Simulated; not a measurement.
# Fe(100) / 2 layers LiH / Au(100): current against voltage, part 2 of 2

Aim: the current through Fe(100) / 2 layers LiH / Au(100) against voltage, with the density solved under bias.

unnamed code; plane-wave DFT, PBE+D3(BJ), PAW files, collinear spin; relaxation of a short slab with its lowest layers held; PAW set soft_1 (the session's first sound run).

So far. Step 2 (Relaxing the junction's middle): One spacing between layers goes from 2.90 Å at the start to 1.79 Å. The largest force component on a free atom ends at 0.026 eV/Å, under the tolerance of 0.03, after 18 steps.

## 3. Under bias

Bulk layers are now laid under and over the relaxed middle, so that the leads repeat exactly. The density is solved on a 7×7 mesh with one point along the slab's normal, since vacuum closes the cell; the transmission takes a finer 20×20 mesh, because tunnelling weighs small parts of the zone. The current is taken at 300 K, and the energy step of 0.036 eV resolves that Fermi function; the density is filled with the wider smearing of 0.1 eV, which the coarser mesh needs. The outer part of each lead acts as a reservoir. Both signs of the bias are run because the two electrodes differ.

This step: plane-wave DFT, PBE, PAW files, collinear spin; density and current solved under bias between two reservoirs (Landauer), middle relaxed in a short slab, bulk layers laid on; PAW set soft_1.

System of this step: Fe(100) / 2 layers LiH / Au(100). The cell holds 32 atoms: 16 Fe, 2 H, 2 Li and 12 Au. Cell: a = 2.866 Å, b = 2.866 Å, c = 63.449 Å, α = 90.0°, β = 90.0°, γ = 90.0°. It derives from LiH and Au and Fe. Regions: left lead, 16 atoms (16 Fe); barrier, 4 atoms (2 H and 2 Li); right lead, 12 atoms (12 Au). Vacuum lies along c.

The input, input.yaml:

```yaml
crystal:
  lattice:
    - [2.8665, 0.0, 0.0]
    - [0.0, 2.8665, 0.0]
    - [0.0, 0.0, 63.4488310786]
  atoms:
    - { symbol: Fe, position: [0.5, 0.5, 0.1103251215], spin: 3.0 }
    - { symbol: Fe, position: [0.0, 0.0, 0.1329141902], spin: 3.0 }
    - { symbol: Fe, position: [0.5, 0.5, 0.1555032588], spin: 3.0 }
    - { symbol: Fe, position: [0.0, 0.0, 0.1780923274], spin: 3.0 }
    - { symbol: Fe, position: [0.5, 0.5, 0.2006813961], spin: 3.0 }
    - { symbol: Fe, position: [0.0, 0.0, 0.2232704647], spin: 3.0 }
    - { symbol: Fe, position: [0.5, 0.5, 0.2458595333], spin: 3.0 }
    - { symbol: Fe, position: [0.0, 0.0, 0.268448602], spin: 3.0 }
    - { symbol: Fe, position: [0.5, 0.5, 0.2910376706], spin: 3.0 }
    - { symbol: Fe, position: [0.0, 0.0, 0.3136267392], spin: 3.0 }
    - { symbol: Fe, position: [0.5, 0.5, 0.3362158079], spin: 3.0 }
    - { symbol: Fe, position: [0.0, 0.0, 0.3588048765], spin: 3.0 }
    - { symbol: Fe, position: [0.5, 0.5, 0.3813939451], spin: 3.0 }
    - { symbol: Fe, position: [0.0, 0.0, 0.4039830138], spin: 3.0 }
    - { symbol: Fe, position: [0.5, 0.5, 0.4276127323], spin: 3.0 }
    - { symbol: Fe, position: [0.0, 0.0, 0.4462149246], spin: 3.0 }
    - { symbol: H, position: [0.0, 0.0, 0.4718938281] }
    - { symbol: Li, position: [0.5, 0.5, 0.471309107] }
    - { symbol: H, position: [0.5, 0.5, 0.5015211639] }
    - { symbol: Li, position: [0.0, 0.0, 0.5030542721] }
    - { symbol: Au, position: [0.5, 0.5, 0.5313183831] }
    - { symbol: Au, position: [0.0, 0.0, 0.5644123561] }
    - { symbol: Au, position: [0.5, 0.5, 0.5969386083] }
    - { symbol: Au, position: [0.0, 0.0, 0.6294648606] }
    - { symbol: Au, position: [0.5, 0.5, 0.6619911128] }
    - { symbol: Au, position: [0.0, 0.0, 0.6945173651] }
    - { symbol: Au, position: [0.5, 0.5, 0.7270436173] }
    - { symbol: Au, position: [0.0, 0.0, 0.7595698695] }
    - { symbol: Au, position: [0.5, 0.5, 0.7920961218] }
    - { symbol: Au, position: [0.0, 0.0, 0.824622374] }
    - { symbol: Au, position: [0.5, 0.5, 0.8571486262] }
    - { symbol: Au, position: [0.0, 0.0, 0.8896748785] }
magnetization:
  spin_polarized: true
kpoints:
  mp_grid: { grid: [7, 7, 1] }
hamiltonian:
  xc: pbe
  pseudopotentials: { kind: paw, paw: { folder: soft_1 } }
scf:
  occupations: { method: fermi_dirac, width: 0.1 }
  max_iter: 80
output:
  current_voltage:
    leads: [[5, 7], [26, 28]]
    bias: [0.5, -0.5, 1.0, -1.0]
    kmesh: [20, 20]
    de: 0.036
    electrode_ends: [15, 20]
  write_potential: true
  write_density: true
  volumetric_format: npy
  elf: true
```

The run is started by

```console
$ dft run input.yaml --threads 4 --pin off --max-ram 15360MiB --backend cpu --events-out ev --progress --plain --runs-dir out
```

Numbers of over 12 decimals in the logs are rounded to 6 here.

The log of the run:

```text
[...]
Crystal: 32 atoms, lattice volume = 521.348 Å³
Basis set: ecut = 420 eV, 10169 PW (Γ)
Bands: 324, of which v1, the nominal top of the filled ones, is band 246 counted from 1 (245 counted from 0)
Symmetry: 8 space group operations
[...]
k-points: 10 of 49
[...]
Starting moments: Σ|m| = 48 μB on 16 of 32 sites
[...]
SCF iter   1: F=—  HF=-229950.315018 eV  |F-HF|=—  |Δ(HF+E_count)|=         —  Δρ=7.31e-2 (↑6.17e-2 ↓7.31e-2)  dr2=1.44e4  dr2_m=4.64e0  M=36.684 μB ∫|m|=37.437 μB  β_m=0.30  ethr=3.10e-3  ⟨swp⟩=6.6  Hψ=25618  notcnv=0  defer=470
[...]
SCF iter  21: F=-229942.634640 eV  HF=-229942.634640 eV  |F-HF|=1.19e-8  |Δ(HF+E_count)|=  1.46e-10  Δρ=3.53e-7 (↑3.53e-7 ↓2.85e-7)  dr2=1.20e-8  dr2_m=6.59e-11  M=35.050 μB ∫|m|=37.016 μB  ethr=1.26e-11  ⟨swp⟩=14.5  Hψ=28310  notcnv=0
SCF 1 converged in 21 iterations: F = -229942.634640 eV  dr2 = 1.20e-8
[...]
bias +0 V, iteration  1: dr2 3.05e-1 eV, mean Fermi level 13.7800 eV
bias +0 V, iteration  2: dr2 1.44e-1 eV, mean Fermi level 13.7824 eV
bias +0 V, iteration  3: dr2 6.45e-3 eV, mean Fermi level 13.7850 eV
bias +0 V, iteration  4: dr2 7.25e-4 eV, mean Fermi level 13.7866 eV
bias +0 V, iteration  5: dr2 1.75e-3 eV, mean Fermi level 13.7852 eV
bias +0 V, iteration  6: dr2 6.13e-4 eV, mean Fermi level 13.7865 eV
bias +0 V, iteration  7: dr2 1.70e-4 eV, mean Fermi level 13.7858 eV
bias +0 V, iteration  8: dr2 5.26e-5 eV, mean Fermi level 13.7860 eV
bias +0 V, iteration  9: dr2 5.28e-5 eV, mean Fermi level 13.7858 eV
bias +0 V, iteration 10: dr2 4.94e-5 eV, mean Fermi level 13.7860 eV
bias +0 V, iteration 11: dr2 3.51e-5 eV, mean Fermi level 13.7858 eV
bias +0 V, iteration 12: dr2 1.37e-6 eV, mean Fermi level 13.7859 eV
bias +0 V, iteration 13: dr2 1.20e-6 eV, mean Fermi level 13.7859 eV
bias +0 V, iteration 14: dr2 5.64e-7 eV, mean Fermi level 13.7859 eV
bias +0 V, iteration 15: dr2 5.06e-7 eV, mean Fermi level 13.7859 eV
bias +0 V, iteration 16: dr2 7.99e-8 eV, mean Fermi level 13.7859 eV
bias +0.5 V, iteration  1: dr2 1.15e2 eV, mean Fermi level 13.6179 eV
bias +0.5 V, iteration  2: dr2 2.49e1 eV, mean Fermi level 13.7072 eV
bias +0.5 V, iteration  3: dr2 2.37e0 eV, mean Fermi level 13.7699 eV
bias +0.5 V, iteration  4: dr2 8.62e-2 eV, mean Fermi level 13.7812 eV
bias +0.5 V, iteration  5: dr2 8.15e-3 eV, mean Fermi level 13.7945 eV
bias +0.5 V, iteration  6: dr2 2.06e-3 eV, mean Fermi level 13.7865 eV
bias +0.5 V, iteration  7: dr2 1.98e-3 eV, mean Fermi level 13.7907 eV
bias +0.5 V, iteration  8: dr2 4.28e-4 eV, mean Fermi level 13.7902 eV
bias +0.5 V, iteration  9: dr2 1.72e-4 eV, mean Fermi level 13.7895 eV
bias +0.5 V, iteration 10: dr2 4.72e-5 eV, mean Fermi level 13.7895 eV
bias +0.5 V, iteration 11: dr2 4.39e-6 eV, mean Fermi level 13.7895 eV
bias +0.5 V, iteration 12: dr2 5.64e-7 eV, mean Fermi level 13.7896 eV
bias +0.5 V, iteration 13: dr2 6.30e-7 eV, mean Fermi level 13.7896 eV
bias +0.5 V, iteration 14: dr2 1.70e-6 eV, mean Fermi level 13.7895 eV
bias +0.5 V, iteration 15: dr2 3.46e-7 eV, mean Fermi level 13.7896 eV
bias +0.5 V, iteration 16: dr2 8.33e-7 eV, mean Fermi level 13.7896 eV
bias +0.5 V, iteration 17: dr2 5.13e-7 eV, mean Fermi level 13.7896 eV
bias +0.5 V, iteration 18: dr2 2.69e-7 eV, mean Fermi level 13.7896 eV
bias +0.5 V, iteration 19: dr2 1.41e-7 eV, mean Fermi level 13.7896 eV
bias +0.5 V, iteration 20: dr2 4.47e-8 eV, mean Fermi level 13.7896 eV
bias -0.5 V, iteration  1: dr2 2.03e-1 eV, mean Fermi level 13.7832 eV
bias -0.5 V, iteration  2: dr2 1.57e-2 eV, mean Fermi level 13.7812 eV
bias -0.5 V, iteration  3: dr2 2.45e-2 eV, mean Fermi level 13.7795 eV
bias -0.5 V, iteration  4: dr2 7.90e-3 eV, mean Fermi level 13.7857 eV
[...]
bias -1 V, iteration 11: dr2 1.36e-3 eV, mean Fermi level 13.7821 eV
bias -1 V, iteration 12: dr2 6.28e-4 eV, mean Fermi level 13.7820 eV
bias -1 V, iteration 13: dr2 3.93e-4 eV, mean Fermi level 13.7826 eV
bias -1 V, iteration 14: dr2 1.07e-4 eV, mean Fermi level 13.7828 eV
bias -1 V, iteration 15: dr2 3.84e-5 eV, mean Fermi level 13.7828 eV
bias -1 V, iteration 16: dr2 2.34e-5 eV, mean Fermi level 13.7826 eV
bias -1 V, iteration 17: dr2 6.75e-6 eV, mean Fermi level 13.7827 eV
bias -1 V, iteration 18: dr2 2.88e-6 eV, mean Fermi level 13.7826 eV
bias -1 V, iteration 19: dr2 8.49e-7 eV, mean Fermi level 13.7827 eV
bias -1 V, iteration 20: dr2 2.89e-7 eV, mean Fermi level 13.7827 eV
bias -1 V, iteration 21: dr2 1.14e-7 eV, mean Fermi level 13.7827 eV
bias -1 V, iteration 22: dr2 8.60e-8 eV, mean Fermi level 13.7827 eV
transmission: 465 of 4620 steps passed
transmission: 924 of 4620 steps passed
[...]
transmission: 4884 of 4884 steps passed
[...]
SCF converged after 21 iterations
Magnetization: 35.0497 μB (263.5248 up, 228.4752 down)
Absolute magnetization: 37.0351 μB (∫|ρ↑−ρ↓|, with the PAW one-centre terms)
[...]
Per-site moments (μB) at R_I (Å): [(2.985102, 1.024016), (2.414938, 1.024016), (2.412653, 1.024016), (2.293632, 1.024016), (2.295502, 1.024016), (2.276555, 1.024016), (2.275900, 1.024016), (2.273517, 1.024016), (2.273551, 1.024016), (2.280756, 1.024016), (2.263493, 1.024016), (2.304447, 1.024016), (2.320674, 1.024016), (2.419250, 1.024016), (2.025839, 0.967529), (0.456717, 0.672085), (-0.00710686, 0.672085), (-0.0051 [...]
Free energy (F): -229942.634640 eV
[...]
Internal energy: -229941.978200 eV  (E = F + TS)
E sigma→0 (E₀):  -229942.306420 eV
Entropy (-TS):   -0.656440 eV (-20.514 meV/atom)
Fermi energy:    13.774372 eV
[...]
--- Band table (eV; the first three rows and the last of 20) ---
  k-point 0 ↑: bands = [... 242 lower, 12.4924, 12.4942, 12.5021, 12.5819, 12.5819, 12.6409, 12.6792, 12.7227, ... 74 higher]
  k-point 1 ↑: bands = [... 242 lower, 12.4589, 12.4895, 12.5295, 12.5370, 12.6863, 12.7218, 12.7256, 12.7257, ... 74 higher]
  k-point 2 ↑: bands = [... 242 lower, 12.5244, 12.5494, 12.6106, 12.6269, 12.6505, 12.6755, 12.7295, 12.7718, ... 74 higher]
  k-point 9 ↓: bands = [... 242 lower, 15.6221, 15.6511, 15.6705, 15.6990, 15.7078, 15.7096, 15.7396, 15.7498, ... 74 higher]
--- Current–voltage curve ---
  leads      : [5, 7] from 7.00 to 25.63 and [26, 28] from 35.81 to 56.45 Å, reservoirs outside 18.86 and 43.32
  electrodes : end at 28.31 and 33.71 Å
  density    : 348 bands, filled at a thermal energy of 1.000e-1 eV; current at 300 K
  bias (V)   current (A)   every other point   every other energy   edges, levels   drop (V)   electrons moved   misfit (meV)   iterations
        +0      0.0000e0            0.0000e0             0.0000e0        0.0000e0     +0.000            0.00e0           53.5   16
      +0.5     2.9059e-6           2.8351e-6            2.9044e-6       5.0221e-8     +0.472           9.38e-3           53.3   20
      -0.5    -3.9153e-6          -3.8922e-6           -3.9103e-6       5.6317e-8     -0.473          -8.44e-3           59.3   18
        +1     6.9621e-6           7.0099e-6            6.9995e-6       9.3613e-8     +0.935           1.82e-2           56.6   17
        -1    -1.1073e-5          -1.0942e-5           -1.1066e-5       4.8300e-8     -0.922          -1.60e-2           69.0   22
  At 0 V the conductance is 5.6513e-6 S, 6.8777e13 S/m².
```

Elapsed: 1.7 h, on 4 threads of Arm Neoverse V1, shared host; peak memory 6.3 GiB.

In the SCF lines HF is the Harris–Foulkes energy and dr2 the Hartree energy of the density residual, in eV; the loop may stop once dr2 is under the threshold and the program's other checks hold. Hψ counts applications of the Hamiltonian.

This step gave:

* free energy: -229942.6346 eV
* energy at zero smearing: -229942.3064 eV
* Fermi energy: 13.77 eV
* magnetization: 35.05 μB
* absolute magnetization: 37.04 μB
* conductance at 0 V: 6.88e13 S/m²
* conductance at 0 V per cell: 0.07294 G₀
* current at 0.5 V: 2.91e-6 A
* voltage drop at 0.5 V: 0.4718 V
* current at -0.5 V: -3.92e-6 A
* voltage drop at -0.5 V: -0.4729 V
* current at 1 V: 6.96e-6 A
* voltage drop at 1 V: 0.9348 V
* current at -1 V: -1.11e-5 A
* voltage drop at -1 V: -0.9221 V
* cell area: 8.217 Å²

Cell area 8.217 Å². Current through one cell against bias:

```csv
bias (V),I (μA),current ampere up (μA),current_ampere down (μA)
-1.000,-11.1,-9.66,-1.42
-0.500,-3.92,-3.58,-0.332
0.000,0,0,0
0.500,2.91,2.48,0.423
1.000,6.96,4.89,2.07
```

Curves for up to five of the biases; the window between the two Fermi levels is ±V/2. Table of transmission per spin, zone mean, spin up by energy, zero at the mean Fermi level; read off at these points:

```csv
energy (eV),0 V,0.5 V,-0.5 V,1 V,-1 V
-0.792,-,-,-,0.0613,0.114
-0.720,-,-,-,0.0669,0.113
-0.648,-,-,-,0.0604,0.123
-0.612,-,-,-,0.0604,0.124
-0.540,-,0.0870,0.127,0.0601,0.115
-0.468,-,0.105,0.122,0.0836,0.125
-0.396,-,0.129,0.129,0.0871,0.125
-0.360,-,0.132,0.128,0.0909,0.130
-0.288,0.128,0.119,0.129,0.108,0.131
-0.216,0.122,0.126,0.138,0.146,0.129
-0.180,0.126,0.123,0.135,0.133,0.133
-0.144,0.124,0.122,0.139,0.136,0.132
-0.108,0.120,0.123,0.137,0.129,0.146
-0.036,0.130,0.119,0.140,0.140,0.280
0.000,0.135,0.124,0.134,0.126,0.344
0.036,0.131,0.131,0.142,0.128,0.405
0.108,0.141,0.122,0.164,0.131,0.386
0.144,0.143,0.131,0.214,0.138,0.378
0.216,0.133,0.142,0.355,0.138,0.341
0.288,0.150,0.145,0.398,0.135,0.334
0.360,-,0.152,0.380,0.149,0.313
0.396,-,0.153,0.367,0.154,0.309
0.468,-,0.152,0.343,0.159,0.291
0.540,-,0.186,0.324,0.171,0.281
0.612,-,-,-,0.176,0.293
0.648,-,-,-,0.185,0.292
0.720,-,-,-,0.206,0.295
0.792,-,-,-,0.259,0.297
```

Curves for up to five of the biases; the window between the two Fermi levels is ±V/2. Table of transmission per spin, zone mean, spin down by energy, zero at the mean Fermi level; read off at these points:

```csv
energy (eV),0 V,0.5 V,-0.5 V,1 V,-1 V
-0.792,-,-,-,0.0241,0.0239
-0.720,-,-,-,0.0284,0.0147
-0.648,-,-,-,0.0372,0.0113
-0.612,-,-,-,0.0474,0.0116
-0.540,-,0.0782,0.0225,0.0551,0.0113
-0.468,-,0.0923,0.0159,0.0705,0.0119
-0.396,-,0.0761,0.0127,0.0934,0.0121
-0.360,-,0.0620,0.0127,0.0778,0.0132
-0.288,0.0190,0.0410,0.0123,0.0746,0.0147
-0.216,0.0142,0.0332,0.0158,0.103,0.0169
-0.144,0.0131,0.0288,0.0131,0.107,0.0165
-0.108,0.0132,0.0276,0.0141,0.0783,0.0203
-0.072,0.0149,0.0247,0.0143,0.0684,0.0226
-0.036,0.0132,0.0172,0.0152,0.0521,0.0234
0.000,0.0133,0.0162,0.0164,0.0481,0.0256
0.036,0.0125,0.0149,0.0184,0.0372,0.0124
0.108,0.0140,0.0157,0.0172,0.0300,0.0264
0.144,0.0152,0.0167,0.0209,0.0307,0.0318
0.216,0.0166,0.0141,0.0248,0.0220,0.0393
0.288,0.0199,0.0145,0.0155,0.0169,0.0470
0.360,-,0.0182,0.0302,0.0276,0.0689
0.396,-,0.0186,0.0332,0.0281,0.0833
0.468,-,0.0227,0.0419,0.0252,0.116
0.540,-,0.0199,0.0497,0.0246,0.189
0.612,-,-,-,0.0357,0.223
0.648,-,-,-,0.0420,0.260
0.720,-,-,-,0.0474,0.309
0.792,-,-,-,0.0429,0.335
```

The open channels of the leads at 0 V, zone mean by energy, zero at the Fermi level:

```csv
energy (eV),channels left up,channels_left down,channels right up,channels_right down
-0.288,2.23,1.25,0.902,0.902
-0.252,2.19,1.11,0.922,0.922
-0.216,2.23,1.04,0.917,0.917
-0.180,2.25,1.01,0.902,0.902
-0.144,2.12,0.985,0.902,0.902
-0.108,2.13,0.985,0.912,0.912
-0.072,2.08,0.965,0.912,0.912
-0.036,2.04,0.955,0.922,0.922
0.000,1.97,0.925,0.932,0.932
0.036,1.82,0.825,0.932,0.932
0.072,1.71,0.81,0.943,0.943
0.108,1.56,0.835,0.932,0.932
0.144,1.46,0.835,0.932,0.932
0.180,1.29,0.855,0.932,0.932
0.216,1.18,0.875,0.943,0.943
0.252,1.14,0.925,0.953,0.953
0.288,1.09,0.885,0.953,0.953
```

The Hartree potential energy less that at 0 V, planar mean by z:

```csv
z (Å),0.5 V (eV),-0.5 V (eV),1 V (eV),-1 V (eV)
0.0,0.00526,-0.0105,0.0132,-0.0150
2.5,0.122,-0.125,0.246,-0.243
5.0,0.232,-0.234,0.464,-0.459
7.5,0.254,-0.255,0.506,-0.503
10.0,0.253,-0.254,0.505,-0.500
12.5,0.252,-0.251,0.501,-0.495
15.0,0.248,-0.249,0.492,-0.487
17.5,0.245,-0.248,0.483,-0.484
20.0,0.244,-0.248,0.479,-0.484
22.5,0.245,-0.248,0.481,-0.483
25.0,0.244,-0.242,0.476,-0.473
27.5,0.237,-0.202,0.471,-0.415
30.0,0.130,-0.106,0.261,-0.208
32.5,-0.173,0.185,-0.328,0.355
35.0,-0.213,0.210,-0.419,0.407
37.5,-0.227,0.222,-0.450,0.430
40.0,-0.227,0.224,-0.449,0.435
42.5,-0.228,0.226,-0.454,0.441
45.0,-0.225,0.222,-0.451,0.430
47.5,-0.234,0.229,-0.468,0.447
50.0,-0.242,0.237,-0.483,0.468
52.5,-0.244,0.240,-0.490,0.479
55.0,-0.245,0.242,-0.490,0.486
57.5,-0.244,0.241,-0.489,0.484
60.0,-0.155,0.148,-0.308,0.300
62.5,-0.0392,0.0331,-0.0754,0.0716
```

Spin density in the ca plane at fractional y = 0.000, with atoms of Fe and H and Li and Au within 0.2 Å of it.

Ten even steps from '0' (0.0 e/Å³) to '9' (4.2 e/Å³), each cell a mean:
```
01662000027510000110000000000000000000000000
00110000001100000000000000000000000000000000
00000000000000000000000000000000000000000000
00000000000000000000000000000000000000000000
00000000000000000000000000000000000000000000
00000000000000000000000000000000000000000000
00331000014300000110000000000000000000000000
02893000039820000120000000000000000000000000
```
Columns run along c (16.0 Å, from fractional 0.35 to 0.60 of the cell), rows up along a (2.9 Å). Atoms in or near the plane, at fractional coordinates: Fe at (0.36, 0.00), Fe at (0.40, 0.00), Fe at (0.45, 0.00), H at (0.47, 0.00), Li at (0.50, 0.00), Au at (0.56, 0.00).

Electrostatic potential energy in the ca plane at fractional y = 0.000, with atoms of Fe and H and Li and Au within 0.2 Å of it. With pseudopotentials it is smooth inside the atoms' cores, unlike the true potential.

Values in eV, 5 rows by 16 columns, each cell a mean:
```
 14 -24 -16  13 -30 -10   3 -35   1   7   2  -3  15  14 -22 -22
 15   7   9  15   6  11  14   4  14  15  13  13  15  15   4   5
 15  15  15  15  15  15  15  15  16  15  15  15  14  15  14  14
 15  -3   2  15  -6   5  11  -9  12  15  11   9  15  15  -5  -5
 13 -30 -22  12 -35 -15  -1 -40  -5   1  -2  -9  15  14 -26 -26
```
Columns run along c (16.0 Å, from fractional 0.33 to 0.58 of the cell; values clipped at the 3rd and 97th percentile), rows up along a (2.9 Å). Atoms in or near the plane, at fractional coordinates: Fe at (0.36, 0.00), Fe at (0.40, 0.00), Fe at (0.45, 0.00), H at (0.47, 0.00), Li at (0.50, 0.00), Au at (0.56, 0.00).

Valence density in the ca plane at fractional y = 0.000, with atoms of Fe and H and Li and Au within 0.2 Å of it. It is the smooth field of the valence electrons, not physical close to the nuclei.

Ten steps, logarithmic in the rise over the least value, from '0' (0 e/Å³) to '9' (26 e/Å³), each cell a mean:
```
26896211269851125896223210255200000257875200
13553111135521113553111100011000000135653100
11121111112111111221000000000000110112321101
11111111111111111110000000000001111011111011
11111111111111111111000000000001111011211111
12332111123321112332111000000000000124542100
14775111257741114775222100143100000146764200
26997211379962126997334210376200000257875200
```
Columns run along c (16.0 Å, from fractional 0.35 to 0.60 of the cell), rows up along a (2.9 Å). Atoms in or near the plane, at fractional coordinates: Fe at (0.36, 0.00), Fe at (0.40, 0.00), Fe at (0.45, 0.00), H at (0.47, 0.00), Li at (0.50, 0.00), Au at (0.56, 0.00).

The biased cycles converged, and the potential of a lead differs from one period to the next by at most 69 meV, more than the few hundredths of an eV wanted.

By hand: at 1 V the transmission averages 0.0904 per spin between −V/2 and V/2, so I ≈ G0 T V = 7.748×10⁻⁵ S × 0.0904 × 1 V = 7.0e-6 A, against 7.0e-6 A from the program's sum.

## 4. Differences of the sweep

This step: plane-wave DFT, PBE, PAW files, collinear spin; density and current solved under bias between two reservoirs (Landauer), differences of the sweep; PAW set soft_1.

dI/dV by differences against bias:

```csv
bias (V),dI/dV by differences (G0 a cell)
-0.750,0.185
-0.250,0.101
0.250,0.0750
0.750,0.105
```

Rectification, by row:

```csv
|V| (V),I(+V) / |I(-V)|
0.5,0.7422
1,0.6287
```

## 5. Summary of results

* conductance at 0 V: 6.9e13 S/m²
* current density at -1 V: -1.35e14 A/m²
* current density at -0.5 V: -4.77e13 A/m²
* current density at 0.5 V: 3.54e13 A/m²
* current density at 1 V: 8.47e13 A/m²
* voltage drop at 1 V: 0.935 V

What this shows: The junction passes 8.5e13 A/m² at 1 V and has a conductance of 6.9e13 S/m² at 0 V. With 0.073 G0 per surface cell the junction lies between tunnelling and contact. 93.5 % of the bias falls between the cuts in the two leads at 1 V, the rest at the reservoirs. From 0.5 to 1 V in size, I/V changes by a factor of 1.2 on the positive branch (superlinear) and 1.4 on the negative one (superlinear). At ±1 V the current is 1.6 times larger when the upper lead has the higher Fermi level, and the half mesh gives the same sense (1.6). The leads' potential fails to repeat by up to 69 meV, more than the few hundredths of an eV wanted. On every other k-point the current differs by up to 2.4 % (at 0.5 V), a sign, though no proof, that the mesh serves. A semilocal functional makes the barrier's gap too small, which is expected to leave the current too high. Spin-orbit coupling is left out, which matters for Au. One magnetic start was tried, and the two spins conduct in parallel without mixing. The LiH is strained by -0.71 % in plane. Au(100) is compressed by 0.60 % in plane to fit Fe(100), at its own atomic volume.

[Logs are printed without paths, hosts, clocks, repeated set-up lines and the standing remarks that a program may print on its own settings, such as how far it seeks lower states.]

[Hosts, paths, dates, database ids (printed as entryN), source tags and the programs' standing remarks are cut or masked in the printed files.]
